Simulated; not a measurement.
# Screened interactions in AgS2 (1T sheet)

How strongly is the local Coulomb interaction screened in AgS2 (1T sheet)?

Calculated with an electronic-structure code; non-magnetic PBE, then constrained RPA, plane waves, PAW.

### Step 1. The structure

The cell holds 3 atoms: 1 Ag and 2 S. Cell: a = 3.612 Å, b = 3.612 Å, c = 29.688 Å, α = 90.0°, β = 90.0°, γ = 120.0°. Vacuum lies along c.

The structure was relaxed with PBE. The structure was generated from a model, not taken from a measurement. The runs that relaxed it are not among those shown. The program's search for lower electronic states was switched off, so nothing shows that the state found is the lowest. The default PAW set here is soft_2. Its files were made with PBE. The Coulomb interaction is cut off across the vacuum.

### Step 2. PBE bands and orbital weights

This step: DFT, PBE, plane waves, PAW.

The input, input.yaml:

```yaml
crystal:
  lattice:
    - [0.0, 2.55439928, 2.55439928]
    - [2.55439928, -2.55439928, 0.0]
    - [17.14028275, 17.14028275, -17.14028275]
  atoms:
    - { symbol: Ag, position: [0.0, 0.0, 0.3190518394] }
    - { symbol: S, position: [0.3333333333, 0.6666666667, 0.364974276] }
    - { symbol: S, position: [0.6666666667, 0.3333333333, 0.2731294028] }
  periodic: [true, true, false]
kpoints:
  mp_grid: { grid: [6, 6, 1] }
  band_path:
    path:
      - [0.0, 0.0, 0.0]
      - [0.5, 0.0, 0.0]
      - [0.33333333, 0.33333333, 0.0]
      - [0.0, 0.0, 0.0]
    npoints: 10
hamiltonian:
  xc: pbe
scf:
  occupations: { method: gaussian, width: 0.08 }
  n_extra_bands: 19
  max_iter: 150
  lower_state_search: "off"
output:
  eigenvalues: true
  forces: true
  stress: true
  fatbands: true
  write_density: true
  write_potential: true
  elf: true
  volumetric_format: npy
```

On the command line:

```sh
dft run input.yaml --threads 8 --pin off --max-ram 14745MiB --backend cpu --events-out ev --progress --plain --runs-dir out
```

Numbers of over 12 decimals in the logs are rounded to 6 here.

The log of the run:

```text
scf.n_extra_bands = 19 over 16 filled bands (N_el = 31.0): the run solves 35 bands
Engine: dft, aarch64-unknown-linux-gnu
Pseudopotentials: kind: paw
Pseudopotential: Ag, paw, valence charge 19, recommended cutoff 420 eV (normal), Ag.paw
Pseudopotential: S, paw, valence charge 6, recommended cutoff 420 eV (normal), S.paw
Functional definition: PBE
  parameter kappa = 0.804
  parameter beta = 0.066725
  exchange = pbe_x(kappa = kappa, mu = beta*pi^2/3)
  correlation = pbe_c(beta = beta)
Crystal: 3 atoms, lattice volume = 335.519 Å³
Basis set: ecut = 420 eV, 6435 PW (Γ), exchange–correlation on 50×50×400 points (8 copies of the dense FFT grid, shifted against one another)
Bands: 35, of which v1, the nominal top of the filled ones, is band 16 counted from 1 (15 counted from 0)
Symmetry: 12 space group operations
Space group: P-3m1 (ITA 164), of the structure as read, at distance tolerance 6.9e-5 Å
k-points: 7 of 36
Non-local potential: Ag, projectors of the file, l = 0: 3, l = 1: 2, l = 2: 2, l = 3: 1
Non-local potential: S, projectors of the file, l = 0: 2, l = 1: 2, l = 2: 2
PAW form: soft (Blöchl's): semilocal exchange-correlation on the pseudo side does not see the compensation charge
PAW one-centre angular grid: Ag, 590 points (default); XC on 64 Gauss nodes
PAW one-centre angular grid: S, 110 points (default); XC on 64 Gauss nodes
Initial density: superposition of atomic densities (neutral atoms: chi_scale 0, normalization atom), corrected by the library's trained network
Initial wavefunctions: pseudopotential atomic-orbital guess
Functional: x = pbe(κ = 0.804, μ = 0.219515), c = pbe(β = 0.066725)
SCF iter   1: F=—  HF=-9393.059058 eV  |F-HF|=—  |Δ(HF+E_count)|=         —  Δρ=2.79e-3  dr2=1.73e-2  ethr=1.77e-3  ⟨swp⟩=10.3  Hψ=1780  notcnv=0  defer=62
preconditioner: auto → LDOS  [metal: Δε(μ)=0.023 eV  Ē_g=14.078 eV  σ=0.080 eV  W_gap=0.16  n_scr=16 (ndim 8)  ℏωp=9.7 eV  f_vac=0.781  D(μ)=10.55/eV (n_scr^D=100)  β→1.0]
SCF iter   2: F=—  HF=-9393.059069 eV  |F-HF|=—  |Δ(HF+E_count)|=   1.04e-5  Δρ=1.58e-3  dr2=6.19e-3  ethr=5.59e-5  ⟨swp⟩=3.4  Hψ=515  notcnv=0  defer=88
SCF iter   3: F=—  HF=-9393.057916 eV  |F-HF|=—  |Δ(HF+E_count)|=   1.15e-3  Δρ=2.46e-4  dr2=3.16e-4  ethr=2.00e-5  ⟨swp⟩=2.1  Hψ=278  notcnv=0  defer=88
SCF iter   4: F=—  HF=-9393.057968 eV  |F-HF|=—  |Δ(HF+E_count)|=   5.15e-5  Δρ=1.11e-4  dr2=1.88e-4  ethr=1.02e-6  ⟨swp⟩=3.3  Hψ=335  notcnv=0  defer=88
SCF iter   5: F=—  HF=-9393.057948 eV  |F-HF|=—  |Δ(HF+E_count)|=   1.91e-5  Δρ=9.95e-5  dr2=5.29e-5  ethr=6.05e-7  ⟨swp⟩=2.3  Hψ=190  notcnv=0  defer=88
SCF iter   6: F=—  HF=-9393.057921 eV  |F-HF|=—  |Δ(HF+E_count)|=   2.72e-5  Δρ=6.97e-5  dr2=2.78e-5  ethr=1.71e-7  ⟨swp⟩=1.7  Hψ=268  notcnv=0  defer=88
SCF iter   7: F=—  HF=-9393.057923 eV  |F-HF|=—  |Δ(HF+E_count)|=   1.98e-6  Δρ=4.86e-5  dr2=1.30e-5  ethr=8.98e-8  ⟨swp⟩=1.6  Hψ=177  notcnv=0  defer=88
SCF iter   8: F=—  HF=-9393.057930 eV  |F-HF|=—  |Δ(HF+E_count)|=   6.77e-6  Δρ=2.04e-5  dr2=1.75e-6  ethr=4.20e-8  ⟨swp⟩=2.1  Hψ=207  notcnv=0  defer=88
SCF iter   9: F=—  HF=-9393.057932 eV  |F-HF|=—  |Δ(HF+E_count)|=   2.27e-6  Δρ=8.56e-6  dr2=1.89e-7  ethr=5.64e-9  ⟨swp⟩=2.9  Hψ=302  notcnv=0  defer=88
SCF iter  10: F=-9393.057932 eV  HF=-9393.057932 eV  |F-HF|=7.51e-9  |Δ(HF+E_count)|=   2.27e-8  Δρ=1.19e-6  dr2=8.19e-9  ethr=3.23e-10  ⟨swp⟩=27.4  Hψ=2919  notcnv=0
SCF 1 converged in 10 iterations: F = -9393.057932 eV  dr2 = 8.19e-9
  greatest PAW one-centre occupation: 1.001 electrons in one spin orbital (limit 2), on the Ag atom at site 0 (counted from 0), in its partial waves of l = 0
NSCF: frozen V_eff on 31 k-points
SCF converged after 10 iterations
Free energy (F): -9393.057932 eV
Harris-Foulkes:  -9393.057932 eV  (|F-HF|=7.51e-9)
Internal energy: -9393.023225 eV  (E = F + TS)
E sigma→0 (E₀):  -9393.040579 eV
Entropy (-TS):   -0.034707 eV (-11.569 meV/atom)
Fermi energy:    -5.846209 eV
--- Per-component energies (eV) ---
  E_band       = -826.311364
  E_kinetic    = 733.532399
  E_local      = -51664.215948  (includes V_loc(G=0)·N_el)
  E_nonlocal   = 135.821067
  E_hartree    = 25395.313586
  E_xc         = -376.406381
  E_vxc        = -406.203050  (∫ρ·V_xc dr)
  E_paw        = -5099.218353  (= ΣΔE_a)
  E_vpaw       = -415.867850  (= ΣTr[D̂ρ^β])
  E_aug_tail   = 0.000317  (compensation charges beyond the density's cutoff)
  E_ewald      = 21482.150087
  E_smearing   = -0.034707  (= −TS)
  E_closure    = 0.000000  (closes the sum)
  Σ components = -9393.057932   (vs F -9393.057932, Δ=0.00e0)
--- Forces (eV/Å), atoms counted from 1 ---
  atom   1  Ag     0.00000000     0.00000000     0.00000000
  atom   2  S     -0.00936351    -0.00936351     0.00936351
  atom   3  S      0.00936351     0.00936351    -0.00936351
  max |Σ_I F_I| component: 3.47e-18 eV/Å
--- 2D stress c σ (N/m, compression-positive) ---
        0.368762      -0.184381       0.184381
       -0.184381       0.368762       0.184381
        0.184381       0.184381       0.368762
  P = ½ c Tr σ = 0.5531 N/m
--- Band table (eV; the first three rows and the last of 7) ---
  k-point 0: bands = [... 12 lower, -7.0936, -6.4389, -6.4389, -4.9716, -4.9716, -1.0757 (-1.0757°), -0.3805 (-0.3848°), -0.2217 (-0.2219°), ... 15 higher]
  k-point 1: bands = [... 12 lower, -7.2318, -6.8123, -6.6834, -5.9325, -5.1274, -0.3562 (-0.3567°), -0.0318 (-0.0345°), 0.5754, ... 15 higher]
  k-point 2: bands = [... 12 lower, -8.5391, -7.4520, -7.3991, -5.8360, -5.1988, -0.5286, 0.5974 (0.5974°), 1.0482 (1.0473°), ... 15 higher]
  k-point 6: bands = [... 12 lower, -8.5130, -8.3114, -8.3114, -5.8451, -5.8451, 0.2363, 1.9941, 1.9941, ... 15 higher]
  ° read free of the cell's end (the report's vacuum.weakly_bound_levels)
  °? not known for the slab's own: over its row's bound_up_to_ev there, or no deeper under its free states than its continued_xc_part_ev in size
```

Run time: 3.6 s. Hardware: 8 threads of Arm Neoverse V2, shared host; peak memory 0.75 GiB; 26 s of CPU time.

The column dr2 measures how far the density is from self-consistency, as an energy; F and HF (Harris–Foulkes) agree once it is small.

Electronic bands along the path, in eV, zero at the Fermi level:

```
  point  band 12  band 13  band 14  band 15  band 16  band 17  band 18  band 19
      Γ    -2.72    -1.25    -0.59    -0.59     0.87     0.87     4.77     5.47
halfway    -3.24    -1.98    -1.18    -1.16    -0.28     0.66     5.81     6.10
      M    -3.96    -3.42    -2.01    -1.96     0.35     0.66     4.87     6.15
halfway    -3.80    -3.44    -2.23    -1.98     0.10     0.29     5.58     7.09
      K    -4.16    -2.67    -2.47    -2.47     0.00     0.00     6.08     7.84
halfway    -3.40    -1.98    -1.95    -1.02     0.05     0.14     6.36     6.37
      Γ    -2.72    -1.25    -0.59    -0.59     0.87     0.87     4.77     5.47
```

Of the projections kept (Ag 4d, S 3p), the largest for each band there; the rest of the weight can lie on other orbitals:

```
point    band 12     band 13    band 14    band 15    band 16    band 17    band 18    band 19
    Γ  S 3p 0.57   S 3p 0.99  S 3p 0.98  S 3p 0.98  S 3p 0.83  S 3p 0.83  S 3p 0.08          -
    M  S 3p 0.96  Ag 4d 0.47  S 3p 0.97  S 3p 0.97  S 3p 0.79  S 3p 0.83  S 3p 0.20  S 3p 0.01
    K  S 3p 0.41   S 3p 0.97  S 3p 0.73  S 3p 0.73  S 3p 0.81  S 3p 0.81  S 3p 0.23  S 3p 0.02
    Γ  S 3p 0.57   S 3p 0.99  S 3p 0.98  S 3p 0.98  S 3p 0.83  S 3p 0.83  S 3p 0.08          -
```

ELF in the ca plane at fractional y = 0.333, with atoms of S within 0.2 Å of it. It is the smooth field of the valence electrons, not physical close to the nuclei.

Ten even steps from '0' (0.00) to '9' (0.91), each cell a mean:
```
00000000000000014688886311234321000000000000
00000000000000136899778620001000000000000000
00000000000000147997127730000000000000000000
00000000000000147998348730000000000000000000
00000000000000125899888521122210000000000000
00000000000000012467764211345542100000000000
00000000000000000012221122477764200000000000
00000000000000000000111222478875210000000000
00000000000000001234542112367753100000000000
```
Columns run along c (16.0 Å, from fractional 0.03 to 0.57 of the cell), rows up along a (3.6 Å). Atoms in or near the plane, at fractional coordinates: S at (0.27, 0.67).

Electrostatic potential energy in the ca plane at fractional y = 0.333, with atoms of S within 0.2 Å of it. With pseudopotentials it is smooth inside the atoms' cores, unlike the true potential.

Values in eV, 5 rows by 16 columns, each cell a mean:
```
  0   0   0   0   0   0  -5 -20  -9  -3  -2   0   0   0   0   0
  0   0   0   0   0   0 -11 -30 -15  -2  -1   0   0   0   0   0
  0   0   0   0   0   0  -5 -22  -9  -3  -2   0   0   0   0   0
  0   0   0   0   0   0  -1  -4  -8  -8  -6  -1   0   0   0   0
  0   0   0   0   0   0  -1  -3  -8  -8  -6  -1   0   0   0   0
```
Columns run along c (16.0 Å, from fractional 0.03 to 0.57 of the cell; values clipped at the 3rd and 97th percentile), rows up along a (3.6 Å). Atoms in or near the plane, at fractional coordinates: S at (0.27, 0.67).

### Step 3. Constrained RPA: Ag d + anion p, bands v10 to c1, 6×6×1 mesh, medium accuracy

Constrained RPA screens the interaction with every transition except those inside the target bands, which a later many-body model would treat itself.

This step: constrained RPA on PBE, plane waves, PAW.

input.yaml, the sections that differ from step 2:

```yaml
kpoints:
  mp_grid: { grid: [6, 6, 1] }
output:
  crpa:
    kmesh: [6, 6, 1]
    target_bands: [v10, c1]
    projections: [{ species: Ag, l: d, shell: 4 }, { species: S, l: p, shell: 3 }]
  local_orbitals:
    kmesh: [12, 12, 1]
    orbitals: [{ species: Ag, l: d, shell: 4 }, { species: S, l: p, shell: 3 }]
    window: { bands: [v10, c1] }
    seedname: lo
# crystal, hamiltonian, scf: as in step 2
```

The log of the run:

```text
[...]
Crystal: 3 atoms, lattice volume = 335.519 Å³
Basis set: ecut = 420 eV, 6435 PW (Γ)
Bands: 35, of which v1, the nominal top of the filled ones, is band 16 counted from 1 (15 counted from 0)
[... 1 set-up line as in the run before ...]
[...]
k-points: 7 of 36
[...]
SCF iter   1: F=—  HF=-9393.059082 eV  |F-HF|=—  |Δ(HF+E_count)|=         —  Δρ=2.79e-3  dr2=1.73e-2  ethr=1.77e-3  ⟨swp⟩=10.3  Hψ=1780  notcnv=0  defer=62
[...]
SCF iter  10: F=-9393.057964 eV  HF=-9393.057964 eV  |F-HF|=4.82e-10  |Δ(HF+E_count)|=   9.46e-9  Δρ=1.25e-6  dr2=8.37e-9  ethr=3.23e-10  ⟨swp⟩=17.4  Hψ=1937  notcnv=0
SCF 1 converged in 10 iterations: F = -9393.057964 eV  dr2 = 8.37e-9
[...]
NSCF: frozen V_eff on 22 k-points
[...]
cRPA screening: q 1/36
cRPA screening: q 2/36
cRPA screening: q 6/36 (q-point 3)
cRPA screening: q 10/36 (q-point 4)
cRPA screening: q 12/36 (q-point 8)
cRPA screening: q 14/36 (q-point 9)
cRPA screening: q 18/36 (q-point 10)
cRPA screening: q 22/36 (q-point 11)
cRPA screening: q 26/36 (q-point 12)
cRPA screening: q 28/36 (q-point 15)
cRPA screening: q 30/36 (q-point 16)
cRPA screening: q 34/36 (q-point 17)
cRPA screening: q 36/36 (q-point 22)
SCF converged after 10 iterations
Free energy (F): -9393.057964 eV
[...]
Internal energy: -9393.023257 eV  (E = F + TS)
E sigma→0 (E₀):  -9393.040610 eV
Entropy (-TS):   -0.034707 eV (-11.569 meV/atom)
Fermi energy:    -5.846104 eV
[...]
--- Band table (eV; the first three rows and the last of 7) ---
  k-point 0: bands = [... 12 lower, -7.0935, -6.4388, -6.4388, -4.9715, -4.9715, -1.0741, -0.3824, -0.2217, ... 15 higher]
  k-point 1: bands = [... 12 lower, -7.2317, -6.8122, -6.6833, -5.9324, -5.1273, -0.3546, -0.0323, 0.5710, ... 15 higher]
  k-point 2: bands = [... 12 lower, -8.5390, -7.4519, -7.3990, -5.8359, -5.1987, -0.5284, 0.5984, 1.0495, ... 15 higher]
  k-point 6: bands = [... 12 lower, -8.5129, -8.3113, -8.3113, -5.8450, -5.8450, 0.2364, 1.9945, 1.9945, ... 15 higher]
  the weakly bound empty levels are not read free of the cell's end (no_gap_told)
--- cRPA (band scheme, projected local orbitals): target bands 7..17 (1-based), 11 Wannier function(s), 6×6×1 mesh, 34 bands' worth read of 39 solved, ecut_chi 136.0 eV, v(q+G=0) probe_charge, pair densities all_electron ---
  χ-basis size per q: N_G = 1187..1240
  window electrons = 19.0000, filled by tetrahedron_uncorrected; constrained ε̄⁻¹(q = 0, 0) head = 0.809103; min gauge Gram eig = 0.7087
  Kanamori averages over each shell's own Wannier functions (sites counted from 0, functions from 1):
  Each shell's averages of U are screened by what lies outside the whole window alone: parameters of one model of all the shells.
    Site 0, 4D, 5 of 5 d orbitals (Wannier functions 1, 2, 3, 4, 5; wannier90's mr 1, 2, 3, 4, 5):
      screened: U = 8.3479 eV, U' = 7.2136 eV, J = 0.5650 eV
      screened, to within: U = 1.5e-2 eV, U' = 1.5e-2 eV, J = 8.3e-4 eV
      bare: V = 18.9733 eV, V' = 17.5137 eV, J = 0.7253 eV
    Site 1, 3P, 3 of 3 p orbitals (Wannier functions 6, 7, 8; wannier90's mr 1, 2, 3):
      screened: U = 6.3729 eV, U' = 5.4467 eV, J = 0.4502 eV
      screened, to within: U = 1.3e-2 eV, U' = 1.3e-2 eV, J = 7.1e-4 eV
      bare: V = 12.3062 eV, V' = 10.9306 eV, J = 0.6668 eV
    Site 2, 3P, 3 of 3 p orbitals (Wannier functions 9, 10, 11; wannier90's mr 1, 2, 3):
      screened: U = 6.3729 eV, U' = 5.4467 eV, J = 0.4502 eV
      screened, to within: U = 1.3e-2 eV, U' = 1.3e-2 eV, J = 7.1e-4 eV
      bare: V = 12.3062 eV, V' = 10.9306 eV, J = 0.6668 eV
  Hermiticity witness max|P − P†| over intra, direct and exchange elements: 8.88e-15 eV (screened), 8.88e-16 eV (bare)
  Reality witness max|Im| over intra, direct and exchange elements: 6.76e-12 eV (screened), 1.97e-11 eV (bare)
```

Run time: 7 min. Hardware: 8 threads; peak memory 3.1 GiB; 53 min of CPU time.

Numbers from this step:

| Item | Value |
| --- | --- |
| U | 8.348 eV |
| U prime (inter-orbital) | 7.214 eV |
| J | 0.5650 eV |
| bare V | 18.97 eV |
| bare J | 0.7253 eV |
| stated bound on U | 0.01473 eV |
| U over bare V | 0.4400 |
| electrons in the window | 19.00 |
| head of the constrained inverse dielectric matrix | 0.8091 |
| least eigenvalue of the projection's overlap | 0.7087 |
| target functions | 11 |
| bands in the sums | 34 |
| r.m.s. miss of the model bands | 3.99e-5 eV |
| width of the target bands | 7.071 eV |
| weight of the projected orbitals in the window | 0.9570 |

On the Ag d shell, screening brings the on-site interaction from 19.0 eV down to U = 8.35 eV.

Kanamori averages over each shell's functions. Crpa shells, by row:

```
site  element  shell  orbitals  U (eV)  U' (eV)  J (eV)  bare V (eV)  bare V' (eV)  bare J (eV)  bound on U (eV)
   1       Ag     4D         5   8.348    7.214   0.565        18.97         17.51       0.7253          0.01473
   2        S     3P         3   6.373    5.447  0.4502        12.31         10.93       0.6668           0.0125
   3        S     3P         3   6.373    5.447  0.4502        12.31         10.93       0.6668           0.0125
```

Projected local orbitals of the target window. Electronic bands along the path, in eV, zero at the Fermi level; # counts the bands kept:

```
  point     #6     #7     #8     #9    #10   #11
      Γ  -2.72  -1.25  -0.59  -0.59   0.87  0.87
halfway  -3.24  -1.98  -1.18  -1.16  -0.28  0.66
      M  -3.96  -3.42  -2.01  -1.96   0.35  0.66
halfway  -3.80  -3.44  -2.23  -1.98   0.10  0.29
      K  -4.16  -2.67  -2.47  -2.47   0.00  0.00
halfway  -3.40  -1.98  -1.95  -1.02   0.05  0.14
      Γ  -2.72  -1.25  -0.59  -0.59   0.87  0.87
```

The same for Kohn-Sham, solved directly:

```
point     #6     #7     #8     #9   #10   #11
    Γ  -2.72  -1.25  -0.59  -0.59  0.87  0.87
    M  -3.96  -3.42  -2.01  -1.96  0.35  0.66
    K  -4.16  -2.67  -2.47  -2.47  0.00  0.00
    Γ  -2.72  -1.25  -0.59  -0.59  0.87  0.87
```

Onsite levels, by row:

```
   orbital  level less Fermi level (eV)
   Ag1 dz2                        -4.44
   Ag1 dxz                        -4.78
   Ag1 dyz                        -4.78
Ag1 dx2-y2                        -4.44
   Ag1 dxy                        -4.78
     S2 pz                       -2.092
     S2 px                       -2.092
     S2 py                       -2.092
     S3 pz                       -2.092
     S3 px                       -2.092
     S3 py                       -2.092
```

Largest distinct elements between sites. Hoppings, by row:

```
      from          to     cell  distance (Å)   t (eV)
     S2 pz     Ag1 dz2    1 1 0         2.492   -1.277
     S2 py  Ag1 dx2-y2    0 1 0         2.492   -1.106
     S2 py     Ag1 dz2    0 1 0         2.492  -0.6384
     S3 px       S2 py    1 0 0         3.433   0.5883
   Ag1 dxy       S2 py    0 0 0         2.492  -0.5141
     S2 px       S2 pz  -1 -1 0         3.612    0.476
     S2 py       S3 py    0 1 0         3.433    0.302
     S3 px       S3 py   0 -1 0         3.612  -0.2609
     S3 pz       S3 pz   -1 0 0         3.612   0.2442
Ag1 dx2-y2  Ag1 dx2-y2    0 1 0         3.612  -0.2042
   Ag1 dz2     Ag1 dz2    1 1 0         3.612  -0.1402
   Ag1 dyz     Ag1 dyz   -1 0 0         3.612  -0.1179
```

### Step 4. What came out

| Property | Result |
| --- | --- |
| Ag d + anion p | U 8.35 eV, U′ 7.21 eV, J 0.56 eV, bare V 19.0 eV |
| method | constrained RPA on non-magnetic PBE, 6×6×1 mesh, static; search for lower states off |

**Reading.** For Ag d + anion p, screening cuts the on-site interaction from 18.97 eV to 8.35 eV (44 %), while J goes only from 0.73 eV to 0.56 eV: the monopole is screened far more than the multipoles. U − 2J differs from U′ by +0.004 eV, so the Kanamori relation holds well. The parent state is non-magnetic and the interaction static (zero frequency); U depends on the window and the orbitals, so it belongs to this model alone. The bands cross the Fermi level under this constraint, which need not be the crystal's state: magnetic order, correlation or a lattice distortion may open a gap. A window that holds the anion p bands defines a model with explicit ligands; its U belongs to that model and is not the U of DFT+U.

[Paths, hosts, dates, memory and timing lines, banners, echoed tables and standing remarks are left out of the program output.]

[Logs are printed without paths, hosts, clocks, repeated set-up lines and the standing remarks that a program may print on its own settings, such as how far it seeks lower states.]

[Runs of the session that timed out or met a known fault of the program may be left out.]

[Hosts, paths, dates, database ids (printed as entryN), source tags and the programs' standing remarks are cut or masked in the printed files.]
